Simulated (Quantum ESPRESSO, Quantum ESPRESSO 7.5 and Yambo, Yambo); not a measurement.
# MoS2 (2H monolayer): Bethe-Salpeter spectra with Yambo

How far does the k mesh set the exciton binding of MoS2 (2H monolayer)?

Program: Quantum ESPRESSO 7.5 and Yambo 5.3.0. Level of theory: PBE and many-body steps on it, plane waves. Results are calculated unless marked as measured.

### Step 1. Starting point

The cell holds 3 atoms: 1 Mo and 2 S. Cell: a = 3.185 Å, b = 3.185 Å, c = 16.000 Å, α = 90.0°, β = 90.0°, γ = 120.0°. Vacuum lies along c.

The structure was relaxed with PBE. The runs that relaxed it are not among those shown.

### Step 2. Empty states on the mesh, 6×6×1 mesh, 79 bands

This step: Quantum ESPRESSO 7.5; DFT, PBE, plane waves, norm-conserving pseudopotentials.

The sums over transitions need many empty states on a uniform mesh; this step solves for them.

File pw.in:

```
&control
  calculation = 'nscf'
  prefix = 'x'
  outdir = 'o'
  pseudo_dir = 'pseudo'
/
&system
  ibrav = 0
  nat = 3
  ntyp = 2
  ecutwfc = 72.0
  nbnd = 79
  force_symmorphic = .true.
/
&electrons
  conv_thr = 1e-9
  electron_maxstep = 80
  diago_full_acc = .true.
  diago_thr_init = 5e-6
/
ATOMIC_SPECIES
  Mo 95.95 Mo.upf
  S 32.06 S.upf
CELL_PARAMETERS angstrom
  3.1851871491 0.0000000002 0.0000000000
  -1.5925935747 2.7584529868 0.0000000000
  0.0000000000 0.0000000000 16.0000000000
ATOMIC_POSITIONS crystal
  Mo 0.3333333333 0.6666666667 0.5000000000
  S 0.6666666667 0.3333333333 0.5976878827
  S 0.6666666667 0.3333333333 0.4023121173
K_POINTS automatic
  6 6 1 0 0 0
```

On the command line:

```
OMP_NUM_THREADS=1 mpirun -n 8 pw.x -nk 4 -in pw.in > pw.out
```

The log of the run:

```text
Program PWSCF v.7.5 starts

     This program is part of the open-source Quantum ESPRESSO suite
     for quantum simulation of materials; please cite
         "P. Giannozzi et al., J. Phys.:Condens. Matter 21 395502 (2009);
         "P. Giannozzi et al., J. Phys.:Condens. Matter 29 465901 (2017);
         "P. Giannozzi et al., J. Chem. Phys. 152 154105 (2020);
     in publications or presentations arising from this work. More details at

     Atomic positions and unit cell read from directory:
     o/x.save/

     Message from routine setup:
[...]
26.1224  26.7360  26.7833  27.2192  27.3668  28.0212  28.6856  28.8617
    28.9901  29.3730  30.0102  30.6119  30.8733  30.8796  32.0416  32.0980
    32.1940  33.4459  33.6151  34.0432  34.1955  34.2871  34.7036

          k = 0.0000-0.5774 0.0000 (  9802 PWs)   bands (ev):

     [... further k-points ...]

     highest occupied, lowest unoccupied level (ev):     0.2653    1.9226

     XML data file, pseudopotentials, collected wavefunctions

=------------------------------------------------------------------------------=
   JOB DONE.
=------------------------------------------------------------------------------=
```

Elapsed: 14 s, on 8 MPI ranks of Arm Neoverse V1, shared host; peak memory 0.69 GiB.

Numbers from this step:

```yaml
gap: 1.657 eV
k_of_the_valence_top: 0, 0, 0
k_of_the_conduction_bottom: 0.3333, 0.3333, 0
least_direct_gap: 1.676 eV
k_points_computed: 7
lowest_point_of_the_top_converged_band_above_the_valence_top: 32.21 eV
```

On this mesh the gap is 1.657 eV.

The density comes from a self-consistent run that is not shown.

### Step 3. Conversion and set-up

This step: Yambo 5.3.0; conversion and set-up on PBE, plane waves, norm-conserving pseudopotentials.

The states are converted to the many-body program's format and the q mesh is built.

On the command line:

```
(cd o/x.save; p2y > p2y.log; mv SAVE ../..); yambo > setup.log
```

The log of the run:

```text
 Yambo, version 5.3.0

 [02] CORE Variables Setup
 =========================

  [02.01] Unit cells
  ==================

  Cell kind             :  HCP
  Atoms in the cell     :  Mo  S
  number of Mo atoms    :  1
  number of S  atoms    :  2

  List of atomic masses
  Mass of Mo    :  95.95000
  Mass of S     :  32.06000

  List of atomic coordinates    : [cc]
  Mo1       : -0.48993E-09   3.4751       15.118      order 1
  S1       :   3.00957   1.73757  18.07146  order 2
  S2       :   3.00957   1.73757  12.16416  order 3

[...]
BZ  Q-points                                      :   36

 K/Q-points units:
 rlu = crystal or reduced units; cc = cartesian coordinates; iku = interal k-units

 Q [1]          [rlu]:  0.000000  0.000000  0.000000
 Q [2]          [rlu]: -0.13403E-16  0.16667       0.0000
 Q [3]          [rlu]: -0.26805E-16  0.33333       0.0000
 Q [4]          [rlu]:  0.40208E-16 -0.50000       0.0000
 Q [5]          [rlu]:  0.166667  0.166667  0.000000
 Q [6]          [rlu]:  0.166667  0.333333  0.000000
 Q [7]          [rlu]:  0.333333  0.333333  0.000000

  [03.01] X indexes
  =================

   [03.01.01] Sigma indexes
   ========================

 [06] Game Over & Game summary
```

### Step 4. Screening and self-energy, 6×6×1 mesh, 79 bands, screening to 108.8 eV

G0W0 replaces the xc potential by the self-energy, built once from these orbitals. Only a window of levels is corrected, while the sums run over the empty bands that the input names.

This step: G0W0 on PBE, plane waves, norm-conserving pseudopotentials.

File gw1.in:

```
HF_and_locXC
gw0
dyson
ppa
em1d
rim_cut
rim_w
RandQpts= 3000000
RandGvec= 100 RL
CUTGeo= "slab z"
RandGvecW= 9 RL
EXXRLvcs= 72 Ry
VXCRLvcs= 288 Ry
Chimod= "HARTREE"
% BndsRnXp
 1 | 79 |
%
NGsBlkXp= 8 Ry
% LongDrXp
 1 | 1 | 0 |
%
% GbndRnge
 1 | 79 |
%
DysSolver= "n"
ExtendOut
PPAPntXp= 27.21138 eV
% QPkrange
 1 | 1 | 12 | 15 |
 7 | 7 | 12 | 15 |
%
```

On the command line:

```
OMP_NUM_THREADS=2 mpirun -n 4 yambo -F gw1.in -J gw1 -C gw1 > gw1.log
```

The log of the run:

```text
 Yambo, version 5.3.0

 [02] CORE Variables Setup
 =========================

  [... cell, symmetries and grids as in the set-up ...]

  [02.05] Energies & Occupations
  ==============================

  [X] === General ===
  [X] Electronic Temperature                        :  0.000000  0.000000 [eV K]
  [X] Bosonic    Temperature                        :  0.000000  0.000000 [eV K]
  [X] Finite Temperature mode                       : no
  [X] El. density                                   :  0.18495E+24 [cm-3]
[...]
QP @ state[ 1 ] b range                          :  12  15
  QP @ state[ 2 ] K range                          :   7   7
  QP @ state[ 2 ] b range                          :  12  15
  GF energies kind                                 : Perdew, Burke & Ernzerhof(X)+Perdew, Burke & Ernzerhof(C)
  GF WF`s kind                                     : Perdew, Burke & Ernzerhof(X)+Perdew, Burke & Ernzerhof(C)
  Xs energies kind                                 : Perdew, Burke & Ernzerhof(X)+Perdew, Burke & Ernzerhof(C)
  Xs WF`s kind                                     : Perdew, Burke & Ernzerhof(X)+Perdew, Burke & Ernzerhof(C)

 [14] Game Over & Game summary
```

Numbers from this step:

| Quantity | Value |
| --- | --- |
| G0W0 gap on the points computed | 2.603 eV |
| starting gap on the mesh | 1.657 eV |
| k of the valence top | 0.3333, 0.3333, 0 |
| k of the conduction bottom | 0.3333, 0.3333, 0 |
| least direct G0W0 gap on the computed points | 2.603 eV |

The gap on the mesh goes from 1.66 eV to 2.60 eV, a correction of +0.95 eV.

The gap opens by 0.946 eV; the next steps shift the empty bands rigidly by 0.927 eV, the correction at the start's least direct gap.

### Step 5. Empty states on the mesh, 6×6×1 mesh, 29 bands

This step: Quantum ESPRESSO 7.5; DFT, PBE, plane waves, norm-conserving pseudopotentials.

Changes to pw.in since step 2:

```diff
@@ -11,3 +11,3 @@
   ecutwfc = 72.0
-  nbnd = 79
+  nbnd = 29
   force_symmorphic = .true.
```

On the command line:

```
OMP_NUM_THREADS=1 mpirun -n 8 pw.x -nk 4 -in pw.in > pw.out
```

The log of the run:

```text
[banner, memory and clock lines left out]
Program PWSCF v.7.5 starts

     Atomic positions and unit cell read from directory:
     o/x.save/

     Message from routine setup:
     using ibrav=0 with symmetry is DISCOURAGED, use correct ibrav instead

     bravais-lattice index     =            0
     lattice parameter (alat)  =       6.0191  a.u.
     unit-cell volume          =     948.6743 (a.u.)^3
     number of atoms/cell      =            3
     number of atomic types    =            2
     number of electrons       =        26.00
[...]
11.0147  11.0147  13.0241  13.0241  13.0998

          k =-0.0000 0.1925 0.0000 (  9742 PWs)   bands (ev):

[...]
11.3998  11.6210  12.1925  12.7071  13.2738

          k =-0.0000 0.3849 0.0000 (  9806 PWs)   bands (ev):

[...]
-3.6242  -2.5754  -1.3498  -1.1042  -0.6972   2.4697   2.5972   3.6450
     4.3358   7.4444   7.7817   8.0982   8.8159   8.8417  10.1063  10.7133
    11.9087  12.0821  12.5368  13.0027  14.5307

          k = 0.0000-0.5774 0.0000 (  9802 PWs)   bands (ev):

     [... further k-points ...]

     highest occupied, lowest unoccupied level (ev):     0.2653    1.9226

     XML data file, pseudopotentials, collected wavefunctions
```

The job ended after 4.2 s (8 MPI ranks; peak memory 0.53 GiB).

This step gave:

```yaml
gap: 1.657 eV
k_of_the_valence_top: 0, 0, 0
k_of_the_conduction_bottom: 0.3333, 0.3333, 0
least_direct_gap: 1.676 eV
k_points_computed: 7
lowest_point_of_the_top_converged_band_above_the_valence_top: 12.38 eV
```

On this mesh the gap is 1.657 eV.

### Step 6. Conversion and set-up

This step: Yambo 5.3.0; conversion and set-up on PBE, plane waves, norm-conserving pseudopotentials.

On the command line:

```
(cd o/x.save; p2y > p2y.log; mv SAVE ../..); yambo > setup.log
```

The log of the run:

```text
 Yambo, version 5.3.0

 [02] CORE Variables Setup
 =========================

  [02.01] Unit cells
  ==================

  Cell kind             :  HCP
  Atoms in the cell     :  Mo  S
  number of Mo atoms    :  1
  number of S  atoms    :  2

  List of atomic masses
  Mass of Mo    :  95.95000
  Mass of S     :  32.06000

  List of atomic coordinates    : [cc]
  Mo1       : -0.48993E-09   3.4751       15.118      order 1
  S1       :   3.00957   1.73757  18.07146  order 2
  S2       :   3.00957   1.73757  12.16416  order 3

[...]
BZ  Q-points                                      :   36

 K/Q-points units:
 rlu = crystal or reduced units; cc = cartesian coordinates; iku = interal k-units

 Q [1]          [rlu]:  0.000000  0.000000  0.000000
 Q [2]          [rlu]: -0.13403E-16  0.16667       0.0000
 Q [3]          [rlu]: -0.26805E-16  0.33333       0.0000
 Q [4]          [rlu]:  0.40208E-16 -0.50000       0.0000
 Q [5]          [rlu]:  0.166667  0.166667  0.000000
 Q [6]          [rlu]:  0.166667  0.333333  0.000000
 Q [7]          [rlu]:  0.333333  0.333333  0.000000

  [03.01] X indexes
  =================

   [03.01.01] Sigma indexes
   ========================

 [06] Game Over & Game summary
```

[end of part 1 of 5]

[Paths, hosts, dates, memory and timing lines, banners, echoed tables and standing remarks are left out of the program output.]

[Logs are printed without paths, hosts, clocks, repeated set-up lines and the standing remarks that a program may print on its own settings, such as how far it seeks lower states.]

[Runs of the session that timed out or met a known fault of the program may be left out.]

[Hosts, paths, dates, database ids (printed as entryN), source tags and the programs' standing remarks are cut or masked in the printed files.]
